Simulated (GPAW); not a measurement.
**Screening of a field by H-GeGe-H chair monolayer**

Aim: the dipole that a field along the normal induces in H-GeGe-H chair monolayer.

Calculated with GPAW 26.7.0; GPAW, PAW setups; layer in a repeated cell with vacuum, relaxation of atoms and in-plane cell, in the first sound run; inputs show where later runs differ.

## (1) Set-up

The cell holds 4 atoms: 2 H and 2 Ge. Its edges and angles: a = 3.960 Å, b = 3.960 Å, c = 17.820 Å, α = 90.0°, β = 90.0°, γ = 120.0°. Vacuum lies along c.

## (2) Relaxation

Forces are removed first; all later runs use this geometry.

File run.py:

```python
import json
import numpy as np
from ase import Atoms
from ase.filters import FrechetCellFilter
from ase.optimize import BFGS
from gpaw import GPAW, PW

slab = Atoms(
    ['H', 'Ge', 'Ge', 'H'],
    positions=[
        [1.98000, 1.14315, 7.00000],
        [1.98000, 1.14315, 8.51000],
        [-0.00000, 2.28631, 9.31000],
        [-0.00000, 2.28631, 10.82000]],
    cell=[[3.96, 0.0, 0.0], [-1.98, 3.42946, 0.0], [0.0, 0.0, 17.82]],
    pbc=[True, True, True])

slab.calc = GPAW(mode=PW(600), xc='PBE', kpts={'size': (9, 9, 1), 'gamma': True},
                 occupations={'name': 'fermi-dirac', 'width': 0.05}, nbands='200%',
                 convergence={'density': 1e-05}, maxiter=200,
                 symmetry={'tolerance': 1e-3}, txt='slab.txt')
result = {}
# The in-plane cell is free; stress needs a cell that repeats along all three vectors
path = []
opt = BFGS(FrechetCellFilter(slab, mask=[1, 1, 0, 0, 0, 1]), maxstep=0.2)
opt.attach(lambda: path.append((slab.get_potential_energy(), slab.positions.tolist(), slab.get_forces().tolist())))
result['relaxed'] = bool(opt.run(fmax=0.02, steps=45))
result['path'] = path
result['cell'] = slab.cell.tolist()
print('in-plane lattice', slab.cell.cellpar().round(4)[[0, 1, 5]])
energy = slab.get_potential_energy()
fermi = slab.calc.get_fermi_level()
v = slab.calc.get_electrostatic_potential().mean((0, 1)) - fermi
n = slab.calc.get_pseudo_density().mean((0, 1))
L = slab.cell[2, 2]
z = np.arange(len(v)) * L / len(v)
low, high = slab.positions[:, 2].min(), slab.positions[:, 2].max()
below, above = np.interp([low - 4.8, high + 4.8], z, v)
slopes = [np.interp(x, z, np.gradient(v, z)) for x in (low - 4.8, high + 4.8)]
eps = np.array([[slab.calc.get_eigenvalues(k, s) for k in range(len(slab.calc.get_ibz_k_points()))]
                for s in range(slab.calc.get_number_of_spins())]) - fermi
top, bottom = eps[eps < 0].max(), eps[eps > 0].min()
dipole = slab.get_dipole_moment()[2]
print(f'energy {energy:.4f} eV, Fermi level {fermi:.4f} eV, dipole {dipole:.5f} e A')
print(f'potential 4.8 A off the faces, from the Fermi level: lower {below:.4f} eV, upper {above:.4f} eV')
print(f'slope of the potential there: lower {slopes[0]:.5f}, upper {slopes[1]:.5f} eV/A')
print(f'nearest levels on the mesh: {top:.4f} and {bottom:.4f} eV')
print('magnetic moment', round(slab.get_magnetic_moment(), 3))
result.update(energy=energy, fermi=fermi, dipole=dipole, below=below, above=above, slopes=slopes, edges=[top, bottom],
              z=z.tolist(), v=v.tolist(), n=n.tolist(), positions=slab.positions.tolist(),
              forces=slab.get_forces(apply_constraint=False).tolist(), moments=slab.get_magnetic_moments().tolist())
json.dump(result, open('result.json', 'w'))
```

The run is started by

```
$ OMP_NUM_THREADS=1 OPENBLAS_NUM_THREADS=1 python run.py
```

What it wrote:

```text
Step          Energy          fmax
BFGS:    0      -15.261288        0.947339
BFGS:    1      -15.298016        0.411066
BFGS:    2      -15.313950        0.374501
BFGS:    3      -15.321207        0.335329
BFGS:    4      -15.334021        0.302274
BFGS:    5      -15.342181        0.245438
BFGS:    6      -15.345929        0.157445
BFGS:    7      -15.346938        0.088845
BFGS:    8      -15.347762        0.133595
BFGS:    9      -15.349064        0.145706
BFGS:   10      -15.350119        0.091644
BFGS:   11      -15.350512        0.023751
BFGS:   12      -15.350554        0.003479
in-plane lattice [  4.0748   4.0748 120.    ]
energy -15.3506 eV, Fermi level -2.4953 eV, dipole 0.00111 e A
potential 4.8 A off the faces, from the Fermi level: lower 4.4407 eV, upper 4.4407 eV
slope of the potential there: lower -0.00026, upper 0.00026 eV/A
nearest levels on the mesh: -0.5293 and 0.4938 eV
magnetic moment 0.0
```

Run time: 3.5 min. Hardware: 1 thread of Arm Neoverse V1, shared host; peak memory 0.32 GiB.

This step gave:

* dipole along the normal: 0.001107 e·Å
* levels nearest the Fermi level on the mesh: -0.5293, 0.4938 eV from the Fermi level

Electrostatic potential energy of an electron (without an applied field's), less the Fermi level, planar mean against z:

| z (Å) | electrostatic potential energy of an electron (without an applied field's), less the Fermi level, planar mean (eV) |
| --- | --- |
| 0.0 | 4.44 |
| 0.5 | 4.44 |
| 1.0 | 4.44 |
| 1.5 | 4.44 |
| 2.0 | 4.44 |
| 2.5 | 4.44 |
| 3.0 | 4.44 |
| 3.5 | 4.44 |
| 4.0 | 4.44 |
| 4.5 | 4.44 |
| 5.0 | 4.43 |
| 5.5 | 4.41 |
| 6.0 | 4.30 |
| 6.5 | 3.79 |
| 7.0 | 2.35 |
| 7.5 | 2.10 |
| 8.0 | -2.86 |
| 8.5 | -12.2 |
| 9.0 | -13.3 |
| 9.5 | -9.26 |
| 10.0 | -0.334 |
| 10.5 | 2.56 |
| 11.0 | 2.81 |
| 11.5 | 4.06 |
| 12.0 | 4.36 |
| 12.5 | 4.42 |
| 13.0 | 4.44 |
| 13.5 | 4.44 |
| 14.0 | 4.44 |
| 14.5 | 4.44 |
| 15.0 | 4.44 |
| 15.5 | 4.44 |
| 16.0 | 4.44 |
| 16.5 | 4.44 |
| 17.0 | 4.44 |
| 17.5 | 4.44 |

The pseudo valence density, planar mean oscillates, so the rows of the table below give means over windows of 0.5 Å about each position, cut where the curve ends. Its maxima inside the range that stand out by 2 % of the span (Å: e/Å³): 8.15: 0.209, 8.99: 0.321, 9.67: 0.209. Its minima: 8.49: 0.121, 9.33: 0.121.

Pseudo valence density, planar mean against z; means over each step:

| z (Å) | pseudo valence density, planar mean (e/Å³) |
| --- | --- |
| 4.0 | 1.8e-5 |
| 4.5 | 8.2e-5 |
| 5.0 | 3.8e-4 |
| 5.5 | 0.00178 |
| 6.0 | 0.00825 |
| 6.5 | 0.0353 |
| 7.0 | 0.0887 |
| 7.5 | 0.113 |
| 8.0 | 0.179 |
| 8.5 | 0.176 |
| 9.0 | 0.262 |
| 9.5 | 0.169 |
| 10.0 | 0.155 |
| 10.5 | 0.103 |
| 11.0 | 0.0712 |
| 11.5 | 0.0215 |
| 12.0 | 0.00479 |
| 12.5 | 0.00103 |
| 13.0 | 2.2e-4 |
| 13.5 | 4.8e-5 |
| 14.0 | 1.0e-5 |

The relaxation lowered the energy of the cell by 0.0893 eV (energies extrapolated to zero smearing; the optimiser's log prints free energies). The largest force left on a free atom is 0.0035 eV/Å.

## (3) Plane waves, PBE

With the geometry fixed, the planar mean of the potential gives the vacuum level on each side.

This step: GPAW, PAW setups; slab in vacuum (GPAW 26.7.0).

The cell differs from the one that the last finished run ended in (c 17.820 → 17.862 Å).

run.py: that of step 2 with these lines changed.

```diff
@@ -3,4 +3,2 @@
 from ase import Atoms
-from ase.filters import FrechetCellFilter
-from ase.optimize import BFGS
 from gpaw import GPAW, PW
@@ -10,22 +8,15 @@
     positions=[
-        [1.98000, 1.14315, 7.00000],
-        [1.98000, 1.14315, 8.51000],
-        [-0.00000, 2.28631, 9.31000],
-        [-0.00000, 2.28631, 10.82000]],
-    cell=[[3.96, 0.0, 0.0], [-1.98, 3.42946, 0.0], [0.0, 0.0, 17.82]],
-    pbc=[True, True, True])
+        [2.03738, 1.17628, 7.00000],
+        [2.03738, 1.17628, 8.56375],
+        [0.00000, 2.35256, 9.29787],
+        [0.00000, 2.35256, 10.86161]],
+    cell=[[4.07475, -0.0, 0.0], [-2.03738, 3.52884, 0.0], [0.0, 0.0, 17.8616]],
+    pbc=[True, True, False])
 
-slab.calc = GPAW(mode=PW(600), xc='PBE', kpts={'size': (9, 9, 1), 'gamma': True},
+slab.calc = GPAW(mode=PW(500), xc='PBE', kpts={'size': (9, 9, 1), 'gamma': True},
                  occupations={'name': 'fermi-dirac', 'width': 0.05}, nbands='200%',
                  convergence={'density': 1e-05}, maxiter=200,
+                 poissonsolver={'dipolelayer': 'xy'},
                  symmetry={'tolerance': 1e-3}, txt='slab.txt')
 result = {}
-# The in-plane cell is free; stress needs a cell that repeats along all three vectors
-path = []
-opt = BFGS(FrechetCellFilter(slab, mask=[1, 1, 0, 0, 0, 1]), maxstep=0.2)
-opt.attach(lambda: path.append((slab.get_potential_energy(), slab.positions.tolist(), slab.get_forces().tolist())))
-result['relaxed'] = bool(opt.run(fmax=0.02, steps=45))
-result['path'] = path
-result['cell'] = slab.cell.tolist()
-print('in-plane lattice', slab.cell.cellpar().round(4)[[0, 1, 5]])
 energy = slab.get_potential_energy()
```

What it wrote:

```text
energy -15.3379 eV, Fermi level -2.4989 eV, dipole 0.00125 e A
potential 4.8 A off the faces, from the Fermi level: lower 4.4407 eV, upper 4.4389 eV
slope of the potential there: lower -0.00027, upper 0.00027 eV/A
nearest levels on the mesh: -0.5296 and 0.4941 eV
magnetic moment 0.0
```

Elapsed: 21 s, on 1 thread; peak memory 0.23 GiB.

Numbers from this step:

```
dipole along the normal                    : 0.001249 e·Å
levels nearest the Fermi level on the mesh : -0.5296, 0.4941 eV from the Fermi level
upper work function                        : 4.439 eV
lower work function                        : 4.441 eV
upper ionisation energy                    : 4.968 eV
```

Electrostatic potential energy of an electron (without an applied field's), less the Fermi level, planar mean against z:

z (Å), electrostatic potential energy of an electron (without an applied field's), less the Fermi level, planar mean (eV) and a bar from the least value:
```
      0.0        4.4 ##############################
      0.5        4.4 ##############################
      1.0        4.4 ##############################
      1.5        4.4 ##############################
      2.0        4.4 ##############################
      2.5        4.4 ##############################
      3.0        4.4 ##############################
      3.5        4.4 ##############################
      4.0        4.4 ##############################
      4.5        4.4 ##############################
      5.0        4.4 ##############################
      5.5        4.4 ##############################
      6.0        4.3 ##############################
      6.5        3.8 #############################
      7.0        2.4 ##########################
      7.5        2.2 ##########################
      8.0       -2.5 ##################
      8.5      -11.9 ##
      9.0      -13.3 
      9.5       -9.7 ######
     10.0       -0.6 #####################
     10.5        2.5 ###########################
     11.0        2.7 ###########################
     11.5        4.0 #############################
     12.0        4.4 ##############################
     12.5        4.4 ##############################
     13.0        4.4 ##############################
     13.5        4.4 ##############################
     14.0        4.4 ##############################
     14.5        4.4 ##############################
     15.0        4.4 ##############################
     15.5        4.4 ##############################
     16.0        4.4 ##############################
     16.5        4.4 ##############################
     17.0        4.4 ##############################
     17.5        4.4 ##############################
```

The pseudo valence density, planar mean oscillates, so the rows of the table below give means over windows of 1 Å about each position, cut where the curve ends. Its maxima inside the range that stand out by 2 % of the span (Å: e/Å³): 8.2: 0.207, 8.9: 0.343, 9.7: 0.207. Its minima: 8.6: 0.129, 9.3: 0.129.

The pseudo valence density, planar mean by z; means over each step:

z (Å), pseudo valence density, planar mean (e/Å³) and a bar:
```
        4      0.000 
        5      0.000 
        6      0.010 #
        7      0.081 ###########
        8      0.158 ######################
        9      0.217 ##############################
       10      0.153 #####################
       11      0.069 ##########
       12      0.007 #
       13      0.000 
       14      0.000
```

The layer is gapped, so the Fermi level lies somewhere inside the gap, set by smearing and numerics, and these work functions are no property of the material; the band edges below the vacuum level are. The potential is flat to 2.7e-4 eV/Å where it is read, so the vacuum is wide enough.

## (4) In a field

A uniform field along the normal polarises the slab; the atoms stay fixed, so this is the electronic response alone.

run.py: that of step 3 with these lines changed.

```diff
@@ -4,2 +4,3 @@
 from gpaw import GPAW, PW
+from gpaw.external import ConstantElectricField
 
@@ -19,2 +20,3 @@
                  poissonsolver={'dipolelayer': 'xy'},
+                 external=ConstantElectricField(-0.2, [0, 0, 1]),
                  symmetry={'tolerance': 1e-3}, txt='slab.txt')
```

What it wrote:

```text
energy -15.3440 eV, Fermi level -2.5012 eV, dipole -0.06083 e A
potential 4.8 A off the faces, from the Fermi level: lower 4.0600 eV, upper 4.8255 eV
slope of the potential there: lower -0.00028, upper 0.00026 eV/A
nearest levels on the mesh: -0.5292 and 0.4937 eV
magnetic moment 0.0
```

It took 86 s on 1 thread; peak memory 0.3 GiB.

This step gave:

- dipole along the normal: -0.06083 e·Å
- levels nearest the Fermi level on the mesh: -0.5292, 0.4937 eV from the Fermi level
- potential below the slab, the applied field's own ramp left out: 4.060 eV from the Fermi level
- potential above the slab, the applied field's own ramp left out: 4.826 eV from the Fermi level

Table of electrostatic potential energy of an electron (without an applied field's), less the Fermi level, planar mean by z:

| z (Å) | electrostatic potential energy of an electron (without an applied field's), less the Fermi level, planar mean (eV) |
| --- | --- |
| 0.0 | 4.44 |
| 0.5 | 4.06 |
| 1.0 | 4.06 |
| 1.5 | 4.06 |
| 2.0 | 4.06 |
| 2.5 | 4.06 |
| 3.0 | 4.06 |
| 3.5 | 4.06 |
| 4.0 | 4.06 |
| 4.5 | 4.06 |
| 5.0 | 4.05 |
| 5.5 | 4.03 |
| 6.0 | 3.94 |
| 6.5 | 3.48 |
| 7.0 | 2.06 |
| 7.5 | 1.94 |
| 8.0 | -2.67 |
| 8.5 | -12.0 |
| 9.0 | -13.2 |
| 9.5 | -9.56 |
| 10.0 | -0.404 |
| 10.5 | 2.80 |
| 11.0 | 3.05 |
| 11.5 | 4.40 |
| 12.0 | 4.73 |
| 12.5 | 4.80 |
| 13.0 | 4.82 |
| 13.5 | 4.82 |
| 14.0 | 4.82 |
| 14.5 | 4.83 |
| 15.0 | 4.83 |
| 15.5 | 4.83 |
| 16.0 | 4.83 |
| 16.5 | 4.83 |
| 17.0 | 4.83 |
| 17.5 | 4.78 |

The dipole is now -0.0608 e Å, against 0.0012 in the run without a field.

## (5) In a field

run.py: that of step 4 with these lines changed.

```diff
@@ -20,3 +20,3 @@
                  poissonsolver={'dipolelayer': 'xy'},
-                 external=ConstantElectricField(-0.2, [0, 0, 1]),
+                 external=ConstantElectricField(-0.1, [0, 0, 1]),
                  symmetry={'tolerance': 1e-3}, txt='slab.txt')
```

What it wrote:

```text
energy -15.3394 eV, Fermi level -2.4995 eV, dipole -0.03041 e A
potential 4.8 A off the faces, from the Fermi level: lower 4.2492 eV, upper 4.6319 eV
slope of the potential there: lower -0.00028, upper 0.00027 eV/A
nearest levels on the mesh: -0.5295 and 0.4940 eV
magnetic moment 0.0
```

The job ended after 81 s (1 thread; peak memory 0.31 GiB).

This step gave:

```
dipole along the normal                                         : -0.03041 e·Å
levels nearest the Fermi level on the mesh                      : -0.5295, 0.4940 eV from the Fermi level
potential below the slab, the applied field's own ramp left out : 4.249 eV from the Fermi level
potential above the slab, the applied field's own ramp left out : 4.632 eV from the Fermi level
```

The electrostatic potential energy of an electron (without an applied field's), less the Fermi level, planar mean by z:

| z (Å) | electrostatic potential energy of an electron (without an applied field's), less the Fermi level, planar mean (eV) |
| --- | --- |
| 0.0 | 4.44 |
| 0.5 | 4.25 |
| 1.0 | 4.25 |
| 1.5 | 4.25 |
| 2.0 | 4.25 |
| 2.5 | 4.25 |
| 3.0 | 4.25 |
| 3.5 | 4.25 |
| 4.0 | 4.25 |
| 4.5 | 4.25 |
| 5.0 | 4.24 |
| 5.5 | 4.22 |
| 6.0 | 4.12 |
| 6.5 | 3.66 |
| 7.0 | 2.21 |
| 7.5 | 2.06 |
| 8.0 | -2.59 |
| 8.5 | -12.0 |
| 9.0 | -13.3 |
| 9.5 | -9.61 |
| 10.0 | -0.500 |
| 10.5 | 2.67 |
| 11.0 | 2.89 |
| 11.5 | 4.22 |
| 12.0 | 4.54 |
| 12.5 | 4.61 |
| 13.0 | 4.63 |
| 13.5 | 4.63 |
| 14.0 | 4.63 |
| 14.5 | 4.63 |
| 15.0 | 4.63 |
| 15.5 | 4.63 |
| 16.0 | 4.63 |
| 16.5 | 4.63 |
| 17.0 | 4.63 |
| 17.5 | 4.61 |

The dipole is now -0.0304 e Å, against 0.0012 in the run without a field.

## (6) Field on

run.py: that of step 5 with these lines changed.

```diff
@@ -20,3 +20,3 @@
                  poissonsolver={'dipolelayer': 'xy'},
-                 external=ConstantElectricField(-0.1, [0, 0, 1]),
+                 external=ConstantElectricField(-0.05, [0, 0, 1]),
                  symmetry={'tolerance': 1e-3}, txt='slab.txt')
```

What it wrote:

```text
energy -15.3383 eV, Fermi level -2.4991 eV, dipole -0.01520 e A
potential 4.8 A off the faces, from the Fermi level: lower 4.3443 eV, upper 4.5356 eV
slope of the potential there: lower -0.00027, upper 0.00027 eV/A
nearest levels on the mesh: -0.5296 and 0.4941 eV
magnetic moment 0.0
```

Wall time 80 s (1 thread); peak memory 0.31 GiB.

## (7) In a field

run.py: that of step 6 with these lines changed.

```diff
@@ -20,3 +20,3 @@
                  poissonsolver={'dipolelayer': 'xy'},
-                 external=ConstantElectricField(-0.05, [0, 0, 1]),
+                 external=ConstantElectricField(0.05, [0, 0, 1]),
                  symmetry={'tolerance': 1e-3}, txt='slab.txt')
```

What it wrote:

```text
energy -15.3383 eV, Fermi level -2.4991 eV, dipole 0.01520 e A
potential 4.8 A off the faces, from the Fermi level: lower 4.5356 eV, upper 4.3443 eV
slope of the potential there: lower -0.00027, upper 0.00027 eV/A
nearest levels on the mesh: -0.5296 and 0.4941 eV
magnetic moment 0.0
```

Run time: 80 s. Hardware: 1 thread; peak memory 0.31 GiB.

Table of electrostatic potential energy of an electron (without an applied field's), less the Fermi level, planar mean by z:

z (Å), electrostatic potential energy of an electron (without an applied field's), less the Fermi level, planar mean (eV) and a bar from the least value:
```
      0.0        4.4 ##############################
      0.5        4.5 ##############################
      1.0        4.5 ##############################
      1.5        4.5 ##############################
      2.0        4.5 ##############################
      2.5        4.5 ##############################
      3.0        4.5 ##############################
      3.5        4.5 ##############################
      4.0        4.5 ##############################
      4.5        4.5 ##############################
      5.0        4.5 ##############################
      5.5        4.5 ##############################
      6.0        4.4 ##############################
      6.5        3.9 #############################
      7.0        2.4 ##########################
      7.5        2.2 ##########################
      8.0       -2.5 ##################
      8.5      -11.9 ##
      9.0      -13.3 
      9.5       -9.7 ######
     10.0       -0.6 #####################
     10.5        2.5 ###########################
     11.0        2.6 ###########################
     11.5        3.9 #############################
     12.0        4.3 ##############################
     12.5        4.3 ##############################
     13.0        4.3 ##############################
     13.5        4.3 ##############################
     14.0        4.3 ##############################
     14.5        4.3 ##############################
     15.0        4.3 ##############################
     15.5        4.3 ##############################
     16.0        4.3 ##############################
     16.5        4.3 ##############################
     17.0        4.3 ##############################
     17.5        4.4 ##############################
```

## (8) Field on

run.py: that of step 7 with these lines changed.

```diff
@@ -20,3 +20,3 @@
                  poissonsolver={'dipolelayer': 'xy'},
-                 external=ConstantElectricField(0.05, [0, 0, 1]),
+                 external=ConstantElectricField(0.1, [0, 0, 1]),
                  symmetry={'tolerance': 1e-3}, txt='slab.txt')
```

What it wrote:

```text
energy -15.3394 eV, Fermi level -2.4995 eV, dipole 0.03041 e A
potential 4.8 A off the faces, from the Fermi level: lower 4.6319 eV, upper 4.2492 eV
slope of the potential there: lower -0.00027, upper 0.00028 eV/A
nearest levels on the mesh: -0.5295 and 0.4940 eV
magnetic moment 0.0
```

The job ended after 80 s (1 thread; peak memory 0.31 GiB).

The dipole is now 0.0304 e Å, against 0.0012 in the run without a field.

(Continued in part 2 of 2.)

[Logs are printed without paths, hosts, clocks, repeated set-up lines and the standing remarks that a program may print on its own settings, such as how far it seeks lower states.]

[Hosts, paths, dates, database ids (printed as entryN), source tags and the programs' standing remarks are cut or masked in the printed files.]
